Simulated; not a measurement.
# Photoemission of amorphous ZnInGaO4, part 7 of 8

How wide do site differences make the core lines of amorphous ZnInGaO4? Spin–orbit coupling is left out of the bands throughout.

DFT, PBEsol, plane-wave PAW, scalar-relativistic; PAW set soft_1.

So far. Step 5 (Dynamics at 300 K): Beyond half the shortest lattice vector, 4.1 Å, g(r) counts periodic images.

### 7. Valence states (continued)

How the area divides among the shells (%):

```csv
shell,21.2 eV,40.8 eV,400 eV,1486.7 eV,5414.7 eV
Ga 4s,0.0,0.1,0.3,0.9,4.3
Ga 3d,0.0,2.7,36.1,20.0,8.0
In 5s,0.0,0.1,0.2,0.8,4.9
In 5p,0.8,0.1,0.1,0.5,1.9
In 4d,0.0,24.6,19.8,47.6,49.1
O 2s,0.0,6.6,9.3,13.0,22.8
O 2p,94.4,60.0,4.6,1.3,0.5
Zn 4s,0.0,0.1,0.1,0.4,2.0
Zn 3d,3.9,5.6,29.3,14.9,5.7
```

Cross sections used, in Mb an electron:

```csv
shell,21.2 eV,40.8 eV,400 eV,1486.7 eV,5414.7 eV
Ga 4s,0.0091,0.067,0.0054,5.8e-4,4.1e-5
Ga 3d,-,0.40,0.083,0.0015,1.1e-5
In 5s,0.0079,0.041,0.0043,5.0e-4,4.3e-5
In 5p,0.37,0.050,0.0019,2.4e-4,1.4e-5
In 4d,-,2.9,0.049,0.0031,5.7e-5
O 2s,-,0.40,0.023,9.4e-4,2.4e-5
O 2p,2.7,1.6,0.0053,6.3e-5,4.6e-7
Zn 4s,0.018,0.047,0.0038,4.0e-4,2.8e-5
Zn 3d,0.39,0.76,0.066,0.0011,8.0e-6
```

The largest force component on a free atom is 0.034 eV/Å, a little over the usual target of 0.03 eV/Å.

### 8. Z+1 stand-in on atom 1

System of this step: Zn6In5Ga6SnO24. The cell holds 42 atoms: 1 Sn, 5 In, 6 Ga, 6 Zn and 24 O. Its edges and angles: a = 8.140 Å, b = 8.140 Å, c = 8.140 Å, α = 90.0°, β = 90.0°, γ = 90.0°.

An atom with a screened core hole acts much like the next element, so total energies with that element on different sites give core-level shifts.

Input file input.yaml:

```yaml
crystal:
  lattice:
    - [8.1395259791, 0.0, 0.0]
    - [0.0, 8.1395259791, 0.0]
    - [0.0, 0.0, 8.1395259791]
  atoms:
    - { symbol: Sn, position: [0.8044241016, 0.2693915861, 0.7251956822] }
    - { symbol: In, position: [0.056257409, 0.6896752575, 0.188051171] }
    - { symbol: In, position: [0.6896633223, 1.017671792, 0.06942807] }
    - { symbol: In, position: [0.3977211306, 0.7892989869, 0.8711936125] }
    - { symbol: In, position: [0.2812562438, 1.0412108929, 0.1617320793] }
    - { symbol: In, position: [0.7451968955, 0.3236292805, 0.2644955774] }
    - { symbol: Ga, position: [0.4995399256, 0.4742244821, 0.6533999376] }
    - { symbol: Ga, position: [0.1778062046, 0.3683973731, 0.4221016439] }
    - { symbol: Ga, position: [0.4027936884, 0.7405219391, 0.3283661626] }
    - { symbol: Ga, position: [0.6780930813, 0.8857698361, 0.6427808858] }
    - { symbol: Ga, position: [0.1264366441, 0.5266175089, 0.7968893359] }
    - { symbol: Ga, position: [0.7444910171, 0.6084375464, -0.0353151698] }
    - { symbol: Zn, position: [0.8707267683, 0.5680164316, 0.5119757255] }
    - { symbol: Zn, position: [0.0225807162, 0.9149050454, 0.881875116] }
    - { symbol: Zn, position: [0.3708154005, 0.1897147885, 0.7984440809] }
    - { symbol: Zn, position: [0.5122450343, 1.1222460449, 0.452955607] }
    - { symbol: Zn, position: [1.0283223684, 0.2850826073, 0.0448730083] }
    - { symbol: Zn, position: [0.4084909144, 0.4111003606, 0.099192094] }
    - { symbol: O, position: [0.3199255661, 0.610124664, 0.6846752658] }
    - { symbol: O, position: [0.6744712842, 0.4381716602, 0.505701726] }
    - { symbol: O, position: [-0.099753765, 1.1167954349, 0.9165875546] }
    - { symbol: O, position: [0.3565420187, 0.2773442282, 0.5572406794] }
    - { symbol: O, position: [1.1972080872, 0.8547706037, 0.3152973238] }
    - { symbol: O, position: [0.8871412867, 0.7918342396, 0.5735577044] }
    - { symbol: O, position: [0.2465382662, 0.0115547935, 0.9039492828] }
    - { symbol: O, position: [0.6209065975, 0.51533756, 0.130145894] }
    - { symbol: O, position: [0.5681343102, 0.3341023842, 0.8212172756] }
    - { symbol: O, position: [0.7320109466, 0.0971501703, 0.5503654342] }
    - { symbol: O, position: [-0.0886458333, 0.4588083175, 0.9073906272] }
    - { symbol: O, position: [0.8499757494, 0.7974031196, 0.0583932507] }
    - { symbol: O, position: [0.4885738405, 1.1862965607, 0.2101924772] }
    - { symbol: O, position: [-0.0111344563, 0.7509472649, 0.7191012801] }
    - { symbol: O, position: [0.3062238005, 0.5319246307, 0.300656736] }
    - { symbol: O, position: [0.5109800247, 0.8669039657, 0.4819127639] }
    - { symbol: O, position: [1.1227973882, 0.2188280816, 0.2556568046] }
    - { symbol: O, position: [0.2376198969, 0.3595879332, 0.9353914368] }
    - { symbol: O, position: [0.9605557463, 0.4915785001, 1.3033090036] }
    - { symbol: O, position: [0.1689227229, 0.6940227097, 0.960994022] }
    - { symbol: O, position: [1.0342077676, 0.4042405146, 0.6106886314] }
    - { symbol: O, position: [0.6288720689, 0.6703805255, -0.2251863046] }
    - { symbol: O, position: [0.4779372754, 0.8418756933, 0.1273273554] }
    - { symbol: O, position: [0.5726525852, 0.9842833132, -0.1704459222] }
kpoints:
  mp_grid: { grid: [2, 2, 2] }
scf:
  occupations: { method: fermi_dirac, width: 0.03 }
  n_extra_bands: 31
hamiltonian:
  xc: pbesol
  pseudopotentials: { kind: paw, paw: { folder: soft_1 }, xc_functional: pbe }
output:
  forces: true
```

On the command line:

```
dft run input.yaml --threads 8 --pin off --max-ram 23552MiB --backend cpu --events-out ev --progress --plain --runs-dir out
```

Numbers of over 12 decimals in the logs are rounded to 6 here.

Log:

```text
[...]
Crystal: 42 atoms, lattice volume = 539.259 Å³
Basis set: ecut = 420 eV, 10443 PW (Γ), exchange–correlation on 120×120×120 points (8 copies of the dense FFT grid, shifted against one another)
Bands: 218, of which v1, the nominal top of the filled ones, is band 187 counted from 1 (186 counted from 0)
Symmetry: 1 space group operations
[...]
k-points: 8
[...]
SCF iter   1: F=—  HF=-89194.025199 eV  |F-HF|=—  |Δ(HF+E_count)|=         —  Δρ=1.10e-1  dr2=8.49e1  ethr=3.10e-3  ⟨swp⟩=6.0  Hψ=7295  notcnv=0  defer=28
[...]
SCF iter  14: F=-89180.623475 eV  HF=-89180.623475 eV  |F-HF|=6.45e-8  |Δ(HF+E_count)|=   3.72e-8  Δρ=4.27e-6  dr2=8.48e-8  ethr=2.68e-11  ⟨swp⟩=4.4  Hψ=6044  notcnv=0
SCF 1 converged in 14 iterations: F = -89180.623475 eV  dr2 = 8.48e-8
[...]
SCF converged after 14 iterations
Free energy (F): -89180.623475 eV
[...]
Internal energy: -89180.607791 eV  (E = F + TS)
E sigma→0 (E₀):  -89180.615633 eV
Entropy (-TS):   -0.015684 eV (-0.373 meV/atom)
Fermi energy:    9.215859 eV
[...]
--- Forces (eV/Å), atoms counted from 1 ---
  atom   1  Sn    -0.21591501    -0.19797857     0.02101163
  atom   2  In     0.02165001     0.03225058     0.03245995
  atom   3  In    -0.10963637    -0.11893263     0.33924378
  atom   4  In    -0.04028821    -0.01919451     0.07009040
  atom   5  In    -0.00210726    -0.03929263     0.04679536
  atom   6  In     0.03933311    -0.09891758    -0.19128879
  atom   7  Ga    -0.26509340     0.34014563    -0.27784629
  atom   8  Ga     0.07959591     0.06268481    -0.19300215
  atom   9  Ga    -0.03225354    -0.02575528    -0.05237117
  atom  10  Ga    -0.13631468    -0.37699993     0.08985910
  atom  11  Ga     0.22153676     0.16692081     0.05378618
  atom  12  Ga    -0.08440759     0.24781792     0.14801786
  atom  13  Zn     0.04928487     0.07270520    -0.10298207
  atom  14  Zn     0.12135526    -0.18772896     0.03379184
  atom  15  Zn    -0.23367280    -0.15620409    -0.00323410
  atom  16  Zn    -0.24070706    -0.02217778    -0.18833490
  atom  17  Zn     0.13384245     0.03577067     0.21076232
  atom  18  Zn    -0.04414132     0.04988744     0.13197519
  atom  19  O      0.00381148    -0.07348740    -0.02415701
  atom  20  O     -0.06762552    -0.12690771     0.14501982
  atom  21  O     -0.16939717     0.30455514    -0.52146471
  atom  22  O      0.12728222    -0.03500905     0.12692027
  atom  23  O      0.03301347     0.01249369     0.03958536
  atom  24  O     -0.00338457     0.05477842     0.01367750
  atom  25  O     -0.04946829     0.05293894    -0.04666305
  atom  26  O     -0.00651648    -0.00805950    -0.07631111
  atom  27  O      0.57728968    -0.28121130    -0.05826297
  atom  28  O      0.20084886     0.32818266     0.38433335
  atom  29  O     -0.02985635    -0.12452551    -0.02597344
  atom  30  O      0.00877121     0.04052744    -0.06735153
  atom  31  O     -0.15766341     0.03581778     0.03453058
  atom  32  O     -0.03149581     0.03631491    -0.01414530
  atom  33  O      0.00359831    -0.03970069    -0.03760115
  atom  34  O      0.11877847     0.13930525     0.09986968
  atom  35  O      0.01663476    -0.02244196    -0.02553631
  atom  36  O      0.04896229    -0.03269474    -0.07649839
  atom  37  O     -0.01166172    -0.01272701     0.12133642
  atom  38  O     -0.04374445    -0.03590750    -0.06982142
  atom  39  O      0.03687291    -0.03784331     0.05697493
  atom  40  O      0.02772385    -0.09392568    -0.02319563
  atom  41  O      0.00501230    -0.00534241    -0.00369542
  atom  42  O      0.10001665     0.15996539    -0.12046706
  max |Σ_I F_I| component: 1.62e-4 eV/Å
```

Run time: 19 s. Hardware: 8 threads of Arm Neoverse V1, shared host; peak memory 4.2 GiB.

This run has no spin polarisation although its electron count is odd.

Numbers from this step:

- free energy: -89180.6235 eV
- energy at zero smearing: -89180.6156 eV
- smearing term TS: 0.01568 eV
- Fermi energy: 9.216 eV

The largest force, 0.64 eV/Å, shows that the atoms would still move at this level, mesh and basis.

### 9. Z+1 stand-in on atom 2

System of this step: Zn6In5Ga6SnO24. The cell holds 42 atoms: 5 In, 1 Sn, 6 Ga, 6 Zn and 24 O. Cell: a = 8.140 Å, b = 8.140 Å, c = 8.140 Å, α = 90.0°, β = 90.0°, γ = 90.0°.

The same swap on atom 2.

Changes to input.yaml since step 8:

```diff
@@ -6,4 +6,4 @@
   atoms:
-    - { symbol: Sn, position: [0.8044241016, 0.2693915861, 0.7251956822] }
-    - { symbol: In, position: [0.056257409, 0.6896752575, 0.188051171] }
+    - { symbol: In, position: [0.8044241016, 0.2693915861, 0.7251956822] }
+    - { symbol: Sn, position: [0.056257409, 0.6896752575, 0.188051171] }
     - { symbol: In, position: [0.6896633223, 1.017671792, 0.06942807] }
```

Log:

```text
[...]
Crystal: 42 atoms, lattice volume = 539.259 Å³
Basis set: ecut = 420 eV, 10443 PW (Γ), exchange–correlation on 120×120×120 points (8 copies of the dense FFT grid, shifted against one another)
Bands: 218, of which v1, the nominal top of the filled ones, is band 187 counted from 1 (186 counted from 0)
Symmetry: 1 space group operations
[...]
k-points: 8
[...]
atom   5  In     0.11701240     0.30360722    -0.17654641
  atom   6  In    -0.16847199    -0.22939494    -0.00609545
  atom   7  Ga     0.03449947    -0.04379780    -0.01289942
  atom   8  Ga     0.13476514    -0.27887006     0.22221540
[...]
atom  39  O     -0.00942684     0.03670850    -0.05254383
  atom  40  O      0.04481892    -0.01798062     0.00710722
  atom  41  O     -0.13175513    -0.08042547     0.06700521
  atom  42  O     -0.02148485     0.00358102    -0.00877963
  max |Σ_I F_I| component: 4.29e-5 eV/Å
[key lines of the parts left out:]
SCF converged after 15 iterations
Free energy (F): -89180.599767 eV
Fermi energy:    9.145852 eV
```

Elapsed: 19 s, on 8 threads; peak memory 4.2 GiB.

Numbers from this step:

```
free energy             : -89180.5998 eV
energy at zero smearing : -89180.5924 eV
smearing term TS        : 0.01482 eV
Fermi energy            : 9.146 eV
```

### 10. Z+1 stand-in on atom 7

A single point: the atoms stay put, and the electrons are solved self-consistently.

System of this step: Zn6In6Ga5GeO24. The cell holds 42 atoms: 6 In, 1 Ge, 5 Ga, 6 Zn and 24 O. Its edges and angles: a = 8.140 Å, b = 8.140 Å, c = 8.140 Å, α = 90.0°, β = 90.0°, γ = 90.0°.

The same swap on atom 7.

Changes to input.yaml since step 9:

```diff
@@ -7,3 +7,3 @@
     - { symbol: In, position: [0.8044241016, 0.2693915861, 0.7251956822] }
-    - { symbol: Sn, position: [0.056257409, 0.6896752575, 0.188051171] }
+    - { symbol: In, position: [0.056257409, 0.6896752575, 0.188051171] }
     - { symbol: In, position: [0.6896633223, 1.017671792, 0.06942807] }
@@ -12,3 +12,3 @@
     - { symbol: In, position: [0.7451968955, 0.3236292805, 0.2644955774] }
-    - { symbol: Ga, position: [0.4995399256, 0.4742244821, 0.6533999376] }
+    - { symbol: Ge, position: [0.4995399256, 0.4742244821, 0.6533999376] }
     - { symbol: Ga, position: [0.1778062046, 0.3683973731, 0.4221016439] }
```

Log:

```text
[...]
Crystal: 42 atoms, lattice volume = 539.259 Å³
Basis set: ecut = 420 eV, 10443 PW (Γ), exchange–correlation on 120×120×120 points (8 copies of the dense FFT grid, shifted against one another)
Bands: 218, of which v1, the nominal top of the filled ones, is band 187 counted from 1 (186 counted from 0)
Symmetry: 1 space group operations
[...]
k-points: 8
[...]
atom   5  In    -0.06263304    -0.05116874     0.03692592
  atom   6  In     0.24819209    -0.36830384    -0.43964356
  atom   7  Ge     0.26680460    -0.18811331     0.06403753
  atom   8  Ga    -0.38230530     0.13217766    -0.43738103
[...]
atom  39  O      0.09358926     0.03866942     0.03917080
  atom  40  O     -0.41307046    -0.62631344    -0.43404301
  atom  41  O      0.01914210    -0.04702922    -0.04129826
  atom  42  O     -0.00631077     0.03180356    -0.10540337
  max |Σ_I F_I| component: 1.64e-4 eV/Å
[key lines of the parts left out:]
SCF converged after 12 iterations
Free energy (F): -89265.957008 eV
Fermi energy:    9.368811 eV
```

Run time: 17 s. Hardware: 8 threads; peak memory 4.2 GiB; 2.2 min of CPU time.

This step gave:

```
free energy             : -89265.9570 eV
energy at zero smearing : -89265.9564 eV
smearing term TS        : 0.001120 eV
Fermi energy            : 9.369 eV
```

### 11. Z+1 stand-in on atom 8

System of this step: Zn6In6Ga5GeO24. The cell holds 42 atoms: 6 In, 5 Ga, 1 Ge, 6 Zn and 24 O. Cell: a = 8.140 Å, b = 8.140 Å, c = 8.140 Å, α = 90.0°, β = 90.0°, γ = 90.0°.

The same swap on atom 8.

Changes to input.yaml since step 10:

```diff
@@ -12,4 +12,4 @@
     - { symbol: In, position: [0.7451968955, 0.3236292805, 0.2644955774] }
-    - { symbol: Ge, position: [0.4995399256, 0.4742244821, 0.6533999376] }
-    - { symbol: Ga, position: [0.1778062046, 0.3683973731, 0.4221016439] }
+    - { symbol: Ga, position: [0.4995399256, 0.4742244821, 0.6533999376] }
+    - { symbol: Ge, position: [0.1778062046, 0.3683973731, 0.4221016439] }
     - { symbol: Ga, position: [0.4027936884, 0.7405219391, 0.3283661626] }
```

Log:

```text
[...]
Crystal: 42 atoms, lattice volume = 539.259 Å³
Basis set: ecut = 420 eV, 10443 PW (Γ), exchange–correlation on 120×120×120 points (8 copies of the dense FFT grid, shifted against one another)
Bands: 218, of which v1, the nominal top of the filled ones, is band 187 counted from 1 (186 counted from 0)
Symmetry: 1 space group operations
[...]
k-points: 8
[...]
atom   5  In     0.33299874    -0.39731578    -0.24936637
  atom   6  In    -0.11885627    -0.24778157    -0.14128157
  atom   7  Ga     0.30855463     0.36293256     0.19908347
  atom   8  Ge    -0.00404346     0.08755758    -0.30551638
[...]
atom  39  O      0.30127586    -0.25627399    -0.41268559
  atom  40  O      0.00644100    -0.06212062    -0.03794608
  atom  41  O     -0.05857047    -0.03931795     0.06061540
  atom  42  O     -0.02360300     0.04487100    -0.02271550
  max |Σ_I F_I| component: 5.96e-5 eV/Å
[key lines of the parts left out:]
SCF converged after 14 iterations
Free energy (F): -89265.719746 eV
Fermi energy:    9.271571 eV
```

It took 18 s on 8 threads; peak memory 4.2 GiB.

This step gave:

- free energy: -89265.7197 eV
- energy at zero smearing: -89265.7155 eV
- smearing term TS: 0.008522 eV
- Fermi energy: 9.272 eV

### 12. Z+1 stand-in on atom 13

System of this step: Zn5In6Ga7O24. The cell holds 42 atoms: 6 In, 7 Ga, 5 Zn and 24 O. Its edges and angles: a = 8.140 Å, b = 8.140 Å, c = 8.140 Å, α = 90.0°, β = 90.0°, γ = 90.0°.

The same swap on atom 13.

Changes to input.yaml since step 11:

```diff
@@ -13,3 +13,3 @@
     - { symbol: Ga, position: [0.4995399256, 0.4742244821, 0.6533999376] }
-    - { symbol: Ge, position: [0.1778062046, 0.3683973731, 0.4221016439] }
+    - { symbol: Ga, position: [0.1778062046, 0.3683973731, 0.4221016439] }
     - { symbol: Ga, position: [0.4027936884, 0.7405219391, 0.3283661626] }
@@ -18,3 +18,3 @@
     - { symbol: Ga, position: [0.7444910171, 0.6084375464, -0.0353151698] }
-    - { symbol: Zn, position: [0.8707267683, 0.5680164316, 0.5119757255] }
+    - { symbol: Ga, position: [0.8707267683, 0.5680164316, 0.5119757255] }
     - { symbol: Zn, position: [0.0225807162, 0.9149050454, 0.881875116] }
```

Log:

```text
[...]
Crystal: 42 atoms, lattice volume = 539.259 Å³
Basis set: ecut = 420 eV, 10443 PW (Γ), exchange–correlation on 120×120×120 points (8 copies of the dense FFT grid, shifted against one another)
Bands: 218, of which v1, the nominal top of the filled ones, is band 187 counted from 1 (186 counted from 0)
Symmetry: 1 space group operations
[...]
k-points: 8
[...]
atom   5  In     0.02849642    -0.01572782    -0.03677820
  atom   6  In    -0.20461082    -0.74551478    -0.68711006
  atom   7  Ga    -0.55980145     0.05117491     0.43031795
  atom   8  Ga     0.72089316    -0.29837866    -0.37564150
[...]
atom  39  O     -0.80272947     0.76689558    -0.45714982
  atom  40  O      0.25550528    -0.08881323    -0.32009821
  atom  41  O      0.00970723    -0.04262265     0.02526956
  atom  42  O      0.05406913    -0.00381623    -0.07624522
  max |Σ_I F_I| component: 7.73e-5 eV/Å
[key lines of the parts left out:]
SCF converged after 12 iterations
Free energy (F): -89218.919743 eV
Fermi energy:    9.402096 eV
```

Wall time 15 s (8 threads); peak memory 4.2 GiB; 2 min of CPU time.

Numbers from this step:

| Property | Result |
| --- | --- |
| free energy | -89218.9197 eV |
| energy at zero smearing | -89218.9182 eV |
| smearing term TS | 0.003094 eV |
| Fermi energy | 9.402 eV |

(Continued in part 8 of 8.)

[Logs are printed without paths, hosts, clocks, repeated set-up lines and the standing remarks that a program may print on its own settings, such as how far it seeks lower states.]

[Hosts, paths, dates, database ids (printed as entryN), source tags and the programs' standing remarks are cut or masked in the printed files.]

[Maps of the electrostatic potential energy from the program leave out the sawtooth potential of an applied field or a dipole correction, so their vacuum need not be flat; work functions include it.]
